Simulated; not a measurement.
# NaCl (001) on SrNbO3(001): work function and capacitance, part 3 of 7

How does NaCl (001) on SrNbO3(001) act as a gate dielectric or work-function layer?

Plane-wave DFT, PBE-D3(BJ), built-in PAW (the session's first sound run).

So far, work function, upper face (eV): step 2 (the bare metal) 2.03; step 3 (17 atoms, units 1) 2.20.

## (6) Field on, atoms free, 17 atoms, units 1, field 0.1 V/Å

Now the atoms may follow the field. A weak field makes forces of meV/Å to tens of meV/Å, so the force tolerance is set well below the usual one.

The input, input.yaml:

```yaml
crystal:
  lattice:
    - [3.98808225, 0.0, 0.0]
    - [0.0, 3.98808225, 0.0]
    - [0.0, 0.0, 31.5792950595]
  atoms:
    - { symbol: Sr, position: [0.0, 0.0, 0.2849968621] }
    - { symbol: O, position: [0.5, 0.5, 0.2849968621] }
    - { symbol: Nb, position: [0.5, 0.5, 0.3490533589] }
    - { symbol: O, position: [0.0, 0.5, 0.3490533589] }
    - { symbol: O, position: [0.5, 0.0, 0.3490533589] }
    - { symbol: Sr, position: [0.0, 0.0, 0.4131098557] }
    - { symbol: O, position: [0.5, 0.5, 0.4131098557] }
    - { symbol: Nb, position: [0.5, 0.5, 0.4774542524] }
    - { symbol: O, position: [0.0, 0.5, 0.4772276921] }
    - { symbol: O, position: [0.5, 0.0, 0.4772276921] }
    - { symbol: Sr, position: [0.0, 0.0, 0.5456828603] }
    - { symbol: O, position: [0.5, 0.5, 0.5417472521] }
    - { symbol: Nb, position: [0.5, 0.5, 0.6032532602] }
    - { symbol: O, position: [0.0, 0.5, 0.6047030923] }
    - { symbol: O, position: [0.5, 0.0, 0.6047030923] }
    - { symbol: Na, position: [0.5, 0.5, 0.7321022409] }
    - { symbol: Cl, position: [0.0, 0.0, 0.7303864653] }
kpoints:
  mp_grid: { grid: [8, 8, 1] }
hamiltonian:
  xc: pbe
  dispersion: d3bj
scf:
  occupations: { method: fermi_dirac, width: 0.1 }
  convergence: { dr2_threshold: 1.0e-10 }
efield:
  axis: 3
  dipole_correction: true
  ramp_position: 0.97
  ramp_width: 0.06
  amplitude: 0.1
relax:
  f_tol: 0.001
  max_steps: 60
  constraints: [{ sites: [0, 1, 2, 3, 4, 5, 6] }]
output:
  write_potential: true
  write_density: true
  volumetric_format: npy
```

Run with:

```bash
$ dft run input.yaml --threads 4 --pin off --max-ram 8192MiB --backend cpu --events-out ev --progress --plain --runs-dir out
```

Numbers of over 12 decimals in the logs are rounded to 6 here.

Output:

```text
[...]
Crystal: 17 atoms, lattice volume = 502.262 Å³
Basis set: ecut = 420 eV, 9825 PW (Γ), exchange–correlation on 54×54×432 points (8 copies of the dense FFT grid, shifted against one another)
Bands: 87, of which v1, the nominal top of the filled ones, is band 70 counted from 1 (69 counted from 0)
Symmetry: 8 space group operations
[...]
k-points: 15 of 64
[...]
SCF iter   1: F=—  HF=-32010.085437 eV  |F-HF|=—  |Δ(HF+E_count)|=         —  Δρ=1.18e-1  dr2=8.83e1  ethr=3.10e-3  p=0.152 e·Å  D=5.48e-2 V/Å  ΔV_dip=-1.73 eV  dr2_dipole=1.27e0  V_vac-E_F(+/−)=5.53/4.36 eV  ⟨swp⟩=12.7  Hψ=7608  notcnv=0
[...]
SCF iter  21: F=-31987.077233 eV  HF=-31987.077233 eV  |F-HF|=7.28e-11  |Δ(HF+E_count)|=  5.31e-10  Δρ=5.10e-8  dr2=2.94e-11  ethr=1.00e-12  p=0.175 e·Å  D=6.30e-2 V/Å  ΔV_dip=-1.99 eV  dr2_dipole=8.46e-16  V_vac-E_F(+/−)=2.86/1.95 eV  ⟨swp⟩=8.1  Hψ=7098  notcnv=0
[...]
SCF 1 converged in 21 iterations: F = -31987.077233 eV  dr2 = 2.94e-11
[...]
relax step   1: F+E_penalty+E_count = -31987.07723278 eV  Δ(F+E_penalty+E_count) = +0.000e0 eV  max|allowed force component| = 3.244e-2 eV/Å  Δτ_max = 0.0000 Å  (21 SCF iters, accepted)
[...]
SCF iter  10: F=-31987.077676 eV  HF=-31987.077676 eV  |F-HF|=4.37e-11  |Δ(HF+E_count)|=  1.82e-11  Δρ=5.27e-8  dr2=3.13e-11  ethr=1.00e-12  p=0.189 e·Å  D=6.79e-2 V/Å  ΔV_dip=-2.14 eV  dr2_dipole=2.15e-13  V_vac-E_F(+/−)=2.70/1.95 eV  ⟨swp⟩=7.9  Hψ=7133  notcnv=0
[...]
SCF 2 converged in 10 iterations: F = -31987.077676 eV  dr2 = 3.13e-11
relax step   2: F+E_penalty+E_count = -31987.07767574 eV  Δ(F+E_penalty+E_count) = -4.430e-4 eV  max|allowed force component| = 1.127e-2 eV/Å  Δτ_max = 0.0276 Å  (10 SCF iters, accepted)
SCF iter   1: F=—  HF=-31987.074422 eV  |F-HF|=—  |Δ(HF+E_count)|=         —  Δρ=7.42e-5  dr2=1.29e-4  ethr=1.94e-6  p=0.189 e·Å  D=6.79e-2 V/Å  ΔV_dip=-2.14 eV  dr2_dipole=8.12e-5  V_vac-E_F(+/−)=2.70/1.95 eV  ⟨swp⟩=4.0  Hψ=2787  notcnv=0  defer=17
[...]
SCF iter   9: F=-31987.077738 eV  HF=-31987.077738 eV  |F-HF|=8.73e-11  |Δ(HF+E_count)|=  6.18e-11  Δρ=5.62e-8  dr2=2.51e-11  ethr=1.00e-12  p=0.185 e·Å  D=6.68e-2 V/Å  ΔV_dip=-2.11 eV  dr2_dipole=1.25e-12  V_vac-E_F(+/−)=2.74/1.95 eV  ⟨swp⟩=7.9  Hψ=7196  notcnv=0
[...]
SCF 3 converged in 9 iterations: F = -31987.077738 eV  dr2 = 2.51e-11
relax step   3: F+E_penalty+E_count = -31987.07773847 eV  Δ(F+E_penalty+E_count) = -6.272e-5 eV  max|allowed force component| = 4.625e-3 eV/Å  Δτ_max = 0.0142 Å  (9 SCF iters, accepted)
[...]
relax step   4: F+E_penalty+E_count = -31987.07773945 eV  Δ(F+E_penalty+E_count) = -9.829e-7 eV  max|allowed force component| = 1.463e-3 eV/Å  Δτ_max = 0.0025 Å  (7 SCF iters, accepted)
SCF iter   1: F=—  HF=-31987.074443 eV  |F-HF|=—  |Δ(HF+E_count)|=         —  Δρ=2.05e-5  dr2=5.15e-6  ethr=1.36e-8  p=0.185 e·Å  D=6.68e-2 V/Å  ΔV_dip=-2.11 eV  dr2_dipole=2.29e-6  V_vac-E_F(+/−)=2.74/1.95 eV  ⟨swp⟩=2.2  Hψ=2726  notcnv=0  defer=16
[...]
SCF iter   7: F=-31987.077740 eV  HF=-31987.077740 eV  |F-HF|=2.58e-10  |Δ(HF+E_count)|=  8.37e-11  Δρ=5.25e-8  dr2=3.90e-11  ethr=1.00e-12  p=0.185 e·Å  D=6.68e-2 V/Å  ΔV_dip=-2.11 eV  dr2_dipole=4.60e-12  V_vac-E_F(+/−)=2.74/1.95 eV  ⟨swp⟩=7.5  Hψ=6859  notcnv=0
[...]
SCF 5 converged in 7 iterations: F = -31987.077740 eV  dr2 = 3.90e-11
relax step   5: F+E_penalty+E_count = -31987.07773983 eV  Δ(F+E_penalty+E_count) = -3.820e-7 eV  max|allowed force component| = 3.546e-4 eV/Å  Δτ_max = 0.0008 Å  (7 SCF iters, accepted)
[...]
SCF converged after 7 iterations
Free energy (F): -31987.077740 eV
[...]
Internal energy: -31986.919719 eV  (E = F + TS)
E sigma→0 (E₀):  -31986.998730 eV
Entropy (-TS):   -0.158021 eV (-9.295 meV/atom)
Fermi energy:    4.646836 eV
Dipole field:    D = 0.066796 V/Å  (p = 0.185404 e·Å, saw-weighted, corrected)
Work function:   not extracted (applied field tilts the vacuum); planar V_es + V_field profile in the machine report
[...]
--- Forces (eV/Å), atoms counted from 1 ---
  atom   1  Sr    -0.00000000     0.00000000     0.51054408
  atom   2  O      0.00000000     0.00000000    -0.20376270
  atom   3  Nb    -0.00000000     0.00000000    -0.88927362
  atom   4  O      0.00000000     0.00000000     0.15139217
  atom   5  O     -0.00000000     0.00000000     0.15139217
  atom   6  Sr     0.00000000     0.00000000     0.24042996
  atom   7  O      0.00000000     0.00000000     0.03937224
  atom   8  Nb     0.00000000     0.00000000    -0.00035458
  atom   9  O     -0.00000000     0.00000000     0.00016234
  atom  10  O      0.00000000     0.00000000     0.00016234
  atom  11  Sr     0.00000000     0.00000000    -0.00005872
  atom  12  O      0.00000000     0.00000000     0.00008455
  atom  13  Nb     0.00000000     0.00000000     0.00006554
  atom  14  O      0.00000000     0.00000000    -0.00004226
  atom  15  O      0.00000000     0.00000000    -0.00004226
  atom  16  Na    -0.00000000     0.00000000     0.00006134
  atom  17  Cl     0.00000000     0.00000000    -0.00008321
  max |Σ_I F_I| component: 4.94e-5 eV/Å
--- Band table (eV; the first three rows and the last of 15) ---
  k-point 0: bands = [... 66 lower, 0.8388, 0.8388, 3.3721, 3.6306, 3.6636, 3.6636, 3.8732, 4.4031, ... 13 higher]
  k-point 1: bands = [... 66 lower, 0.6759, 0.7079, 3.6814, 3.8052, 4.0030, 4.0462, 4.2914, 4.5277, ... 13 higher]
  k-point 2: bands = [... 66 lower, 0.4888, 0.7713, 3.7663, 4.6608, 4.7292, 4.7997, 4.9450, 4.9736, ... 13 higher]
  k-point 14: bands = [... 66 lower, 1.0274, 1.5263, 5.9119, 6.2385, 6.2385, 6.4561, 6.4561, 6.7908, ... 13 higher]
--- Relaxed structure (5 steps of the walk, 5 accepted, 0 SCFs on fresh bases) ---
  F+E_penalty+E_count = -31987.07773983 eV   max|allowed force component| = 3.546e-4 eV/Å
  atoms:
    - { symbol: Sr, position: [0.0, 0.0, 0.2849968621] }
    - { symbol: O, position: [0.5, 0.5, 0.2849968621] }
    - { symbol: Nb, position: [0.5, 0.5, 0.3490533589] }
    - { symbol: O, position: [0.0, 0.5, 0.3490533589] }
    - { symbol: O, position: [0.5, 0.0, 0.3490533589] }
    - { symbol: Sr, position: [0.0, 0.0, 0.4131098557] }
    - { symbol: O, position: [0.5, 0.5, 0.4131098557] }
    - { symbol: Nb, position: [0.5, 0.5, 0.477456] }
    - { symbol: O, position: [0, 0.5, 0.477233] }
    - { symbol: O, position: [0.5, 0.0, 0.477233] }
    - { symbol: Sr, position: [0, 0.0, 0.545683] }
    - { symbol: O, position: [0.5, 0.5, 0.541752] }
    - { symbol: Nb, position: [0.5, 0.5, 0.603238] }
    - { symbol: O, position: [0, 0.5, 0.604671] }
    - { symbol: O, position: [0.5, 0.0, 0.604671] }
    - { symbol: Na, position: [0.5, 0.5, 0.732425] }
    - { symbol: Cl, position: [0, 0.0, 0.729699] }
```

Run time: 6.1 min. Hardware: 4 threads of AMD EPYC (Zen 3), shared host; peak memory 1.5 GiB; 18 min of CPU time.

Step by step:

```csv
step,energy less that of the first step (eV),largest force component (eV/Å)
1,0.0000,0.0324
2,-0.0004,0.0113
3,-0.0005,0.0046
4,-0.0005,0.0015
5,-0.0005,0.0004
```

Forces are held to the 8 operations that the run works with; a distortion that breaks them can't arise in this run.

The atoms that moved most (Å):

```csv
atom,dx,dy,dz,length
Cl17,0.000,0.000,-0.022,0.022
Na16,0.000,0.000,0.010,0.010
```

Final coordinates:

```xyz
17
Lattice="3.9881 0.0000 0.0000 0.0000 3.9881 0.0000 0.0000 0.0000 31.5793" Properties=species:S:1:pos:R:3
Sr    0.0000    0.0000    9.0000
O     1.9940    1.9940    9.0000
Nb    1.9940    1.9940   11.0229
O     0.0000    1.9940   11.0229
O     1.9940    0.0000   11.0229
Sr    0.0000    0.0000   13.0457
O     1.9940    1.9940   13.0457
Nb    1.9940    1.9940   15.0777
O     0.0000    1.9940   15.0707
O     1.9940    0.0000   15.0707
Sr    0.0000    0.0000   17.2323
O     1.9940    1.9940   17.1082
Nb    1.9940    1.9940   19.0498
O     0.0000    1.9940   19.0951
O     1.9940    0.0000   19.0951
Na    1.9940    1.9940   23.1295
Cl    0.0000    0.0000   23.0434
```

Numbers from this step:

```
energy at zero smearing : -31986.9987 eV
dipole along the normal : 0.1854 e·Å
```

The relaxation took 5 steps and lowered the energy by 5.1e-4 eV; the largest force on the free atoms ends at 3.6e-4 eV/Å.

The dipole is 0.185 e·Å.

## (7) Field on, atoms free, 17 atoms, units 1, field -0.1 V/Å

The opposite sign, again from the field-free geometry; the difference of the two cancels what relaxes without a field.

Changes to input.yaml since step 6:

```diff
@@ -36,3 +36,3 @@
   ramp_width: 0.06
-  amplitude: 0.1
+  amplitude: -0.1
 relax:
```

Output:

```text
[...]
Crystal: 17 atoms, lattice volume = 502.262 Å³
Basis set: ecut = 420 eV, 9825 PW (Γ), exchange–correlation on 54×54×432 points (8 copies of the dense FFT grid, shifted against one another)
Bands: 87, of which v1, the nominal top of the filled ones, is band 70 counted from 1 (69 counted from 0)
Symmetry: 8 space group operations
[...]
k-points: 15 of 64
[...]
SCF iter   1: F=—  HF=-32010.116549 eV  |F-HF|=—  |Δ(HF+E_count)|=         —  Δρ=1.18e-1  dr2=8.85e1  ethr=3.10e-3  p=-0.152 e·Å  D=-5.48e-2 V/Å  ΔV_dip=1.73 eV  dr2_dipole=1.53e0  V_vac-E_F(+/−)=4.38/5.57 eV  ⟨swp⟩=12.5  Hψ=7527  notcnv=0
[...]
SCF iter  21: F=-31987.074813 eV  HF=-31987.074813 eV  |F-HF|=1.71e-10  |Δ(HF+E_count)|=  2.98e-10  Δρ=4.48e-8  dr2=1.74e-11  ethr=1.00e-12  p=-0.153 e·Å  D=-5.49e-2 V/Å  ΔV_dip=1.74 eV  dr2_dipole=7.61e-13  V_vac-E_F(+/−)=1.53/2.71 eV  ⟨swp⟩=8.7  Hψ=7238  notcnv=0
SCF 1 converged in 21 iterations: F = -31987.074813 eV  dr2 = 1.74e-11
[...]
relax step   1: F+E_penalty+E_count = -31987.07481281 eV  Δ(F+E_penalty+E_count) = +0.000e0 eV  max|allowed force component| = 2.751e-2 eV/Å  Δτ_max = 0.0000 Å  (21 SCF iters, accepted)
[...]
SCF iter  11: F=-31987.075198 eV  HF=-31987.075198 eV  |F-HF|=0.00e0  |Δ(HF+E_count)|=  2.33e-10  Δρ=3.98e-8  dr2=1.31e-11  ethr=1.00e-12  p=-0.162 e·Å  D=-5.82e-2 V/Å  ΔV_dip=1.84 eV  dr2_dipole=1.45e-13  V_vac-E_F(+/−)=1.63/2.71 eV  ⟨swp⟩=8.1  Hψ=6934  notcnv=0
SCF 2 converged in 11 iterations: F = -31987.075198 eV  dr2 = 1.31e-11
relax step   2: F+E_penalty+E_count = -31987.07519821 eV  Δ(F+E_penalty+E_count) = -3.854e-4 eV  max|allowed force component| = 8.882e-3 eV/Å  Δτ_max = 0.0232 Å  (11 SCF iters, accepted)
SCF iter   1: F=—  HF=-31987.071935 eV  |F-HF|=—  |Δ(HF+E_count)|=         —  Δρ=7.78e-5  dr2=1.33e-4  ethr=1.68e-6  p=-0.162 e·Å  D=-5.82e-2 V/Å  ΔV_dip=1.84 eV  dr2_dipole=5.23e-5  V_vac-E_F(+/−)=1.63/2.71 eV  ⟨swp⟩=3.9  Hψ=2730  notcnv=0  defer=18
[...]
SCF iter   9: F=-31987.075225 eV  HF=-31987.075225 eV  |F-HF|=1.13e-10  |Δ(HF+E_count)|=  2.07e-10  Δρ=5.13e-8  dr2=2.75e-11  ethr=1.00e-12  p=-0.160 e·Å  D=-5.77e-2 V/Å  ΔV_dip=1.82 eV  dr2_dipole=1.20e-12  V_vac-E_F(+/−)=1.61/2.71 eV  ⟨swp⟩=8.0  Hψ=7159  notcnv=0
SCF 3 converged in 9 iterations: F = -31987.075225 eV  dr2 = 2.75e-11
relax step   3: F+E_penalty+E_count = -31987.07522539 eV  Δ(F+E_penalty+E_count) = -2.718e-5 eV  max|allowed force component| = 3.847e-3 eV/Å  Δτ_max = 0.0113 Å  (9 SCF iters, accepted)
[...]
relax step   4: F+E_penalty+E_count = -31987.07522655 eV  Δ(F+E_penalty+E_count) = -1.157e-6 eV  max|allowed force component| = 1.943e-3 eV/Å  Δτ_max = 0.0027 Å  (8 SCF iters, accepted)
SCF iter   1: F=—  HF=-31987.071937 eV  |F-HF|=—  |Δ(HF+E_count)|=         —  Δρ=2.05e-5  dr2=5.24e-6  ethr=1.41e-8  p=-0.160 e·Å  D=-5.77e-2 V/Å  ΔV_dip=1.82 eV  dr2_dipole=1.50e-6  V_vac-E_F(+/−)=1.61/2.71 eV  ⟨swp⟩=2.3  Hψ=2744  notcnv=0  defer=18
[...]
SCF iter   7: F=-31987.075227 eV  HF=-31987.075227 eV  |F-HF|=1.49e-10  |Δ(HF+E_count)|=  1.67e-10  Δρ=1.08e-7  dr2=9.59e-11  ethr=1.00e-12  p=-0.160 e·Å  D=-5.77e-2 V/Å  ΔV_dip=1.82 eV  dr2_dipole=7.45e-12  V_vac-E_F(+/−)=1.61/2.71 eV  ⟨swp⟩=8.5  Hψ=7801  notcnv=0
SCF 5 converged in 7 iterations: F = -31987.075227 eV  dr2 = 9.59e-11
relax step   5: F+E_penalty+E_count = -31987.07522701 eV  Δ(F+E_penalty+E_count) = -4.587e-7 eV  max|allowed force component| = 3.316e-4 eV/Å  Δτ_max = 0.0007 Å  (7 SCF iters, accepted)
[...]
SCF converged after 7 iterations
Free energy (F): -31987.075227 eV
[...]
Internal energy: -31986.913701 eV  (E = F + TS)
E sigma→0 (E₀):  -31986.994464 eV
Entropy (-TS):   -0.161526 eV (-9.502 meV/atom)
Fermi energy:    4.734735 eV
Dipole field:    D = -0.057749 V/Å  (p = -0.160293 e·Å, saw-weighted, corrected)
Work function:   not extracted (applied field tilts the vacuum); planar V_es + V_field profile in the machine report
[...]
--- Forces (eV/Å), atoms counted from 1 ---
  atom   1  Sr     0.00000000     0.00000000     0.55338893
  atom   2  O     -0.00000000     0.00000000    -0.27144725
  atom   3  Nb    -0.00000000     0.00000000    -0.83854860
  atom   4  O     -0.00000000     0.00000000     0.13811769
  atom   5  O      0.00000000     0.00000000     0.13811769
  atom   6  Sr     0.00000000     0.00000000     0.24147567
  atom   7  O     -0.00000000     0.00000000     0.03884312
  atom   8  Nb     0.00000000     0.00000000    -0.00033165
  atom   9  O     -0.00000000     0.00000000    -0.00003855
  atom  10  O     -0.00000000     0.00000000    -0.00003855
  atom  11  Sr     0.00000000     0.00000000     0.00012165
  atom  12  O     -0.00000000     0.00000000     0.00028671
  atom  13  Nb     0.00000000     0.00000000     0.00008835
  atom  14  O     -0.00000000     0.00000000    -0.00002184
  atom  15  O      0.00000000     0.00000000    -0.00002184
  atom  16  Na     0.00000000     0.00000000    -0.00003816
  atom  17  Cl     0.00000000     0.00000000     0.00006239
  max |Σ_I F_I| component: 1.58e-5 eV/Å
--- Band table (eV; the first three rows and the last of 15) ---
  k-point 0: bands = [... 66 lower, 0.9234, 0.9234, 3.4593, 3.7183, 3.7506, 3.7506, 3.9632, 4.5295, ... 13 higher]
  k-point 1: bands = [... 66 lower, 0.7604, 0.7763, 3.7686, 3.8920, 4.0890, 4.1337, 4.3812, 4.6471, ... 13 higher]
  k-point 2: bands = [... 66 lower, 0.5667, 0.8403, 3.8538, 4.7461, 4.8158, 4.8867, 5.0557, 5.0609, ... 13 higher]
  k-point 14: bands = [... 66 lower, 1.1143, 1.6119, 5.9566, 6.3240, 6.3240, 6.5369, 6.5369, 6.8664, ... 13 higher]
--- Relaxed structure (5 steps of the walk, 5 accepted, 0 SCFs on fresh bases) ---
  F+E_penalty+E_count = -31987.07522701 eV   max|allowed force component| = 3.316e-4 eV/Å
  atoms:
    - { symbol: Sr, position: [0.0, 0.0, 0.2849968621] }
    - { symbol: O, position: [0.5, 0.5, 0.2849968621] }
    - { symbol: Nb, position: [0.5, 0.5, 0.3490533589] }
    - { symbol: O, position: [0.0, 0.5, 0.3490533589] }
    - { symbol: O, position: [0.5, 0.0, 0.3490533589] }
    - { symbol: Sr, position: [0.0, 0.0, 0.4131098557] }
    - { symbol: O, position: [0.5, 0.5, 0.4131098557] }
    - { symbol: Nb, position: [0.5, 0.5, 0.477449] }
    - { symbol: O, position: [0, 0.5, 0.477234] }
    - { symbol: O, position: [0.5, 0.0, 0.477234] }
    - { symbol: Sr, position: [0, 0.0, 0.545667] }
    - { symbol: O, position: [0.5, 0.5, 0.541748] }
    - { symbol: Nb, position: [0.5, 0.5, 0.603268] }
    - { symbol: O, position: [0, 0.5, 0.604739] }
    - { symbol: O, position: [0.5, 0.0, 0.604739] }
    - { symbol: Na, position: [0.5, 0.5, 0.731826] }
    - { symbol: Cl, position: [0, 0.0, 0.731076] }
```

It took 4.5 min on 4 threads; peak memory 1.5 GiB.

Step by step:

```csv
step,energy less that of the first step (eV),largest force component (eV/Å)
1,0.0000,0.0275
2,-0.0004,0.0089
3,-0.0004,0.0038
4,-0.0004,0.0019
5,-0.0004,0.0003
```

Forces are held to the 8 operations that the run works with; a distortion that breaks them can't arise in this run.

The atoms that moved most (Å):

```csv
atom,dx,dy,dz,length
Cl17,0.000,0.000,0.022,0.022
Na16,0.000,0.000,-0.009,0.009
```

Numbers from this step:

```
energy at zero smearing : -31986.9945 eV
dipole along the normal : -0.1603 e·Å
```

The relaxation took 5 steps and lowered the energy by 4.1e-4 eV; the largest force on the free atoms ends at 3.3e-4 eV/Å.

The dipole is -0.160 e·Å.

(Part 3 of 7 ends here.)

[Logs are printed without paths, hosts, clocks, repeated set-up lines and the standing remarks that a program may print on its own settings, such as how far it seeks lower states.]

[Hosts, paths, dates, database ids (printed as entryN), source tags and the programs' standing remarks are cut or masked in the printed files.]

[Maps of the electrostatic potential energy from the program leave out the sawtooth potential of an applied field or a dipole correction, so their vacuum need not be flat; planar profiles and work functions include it.]
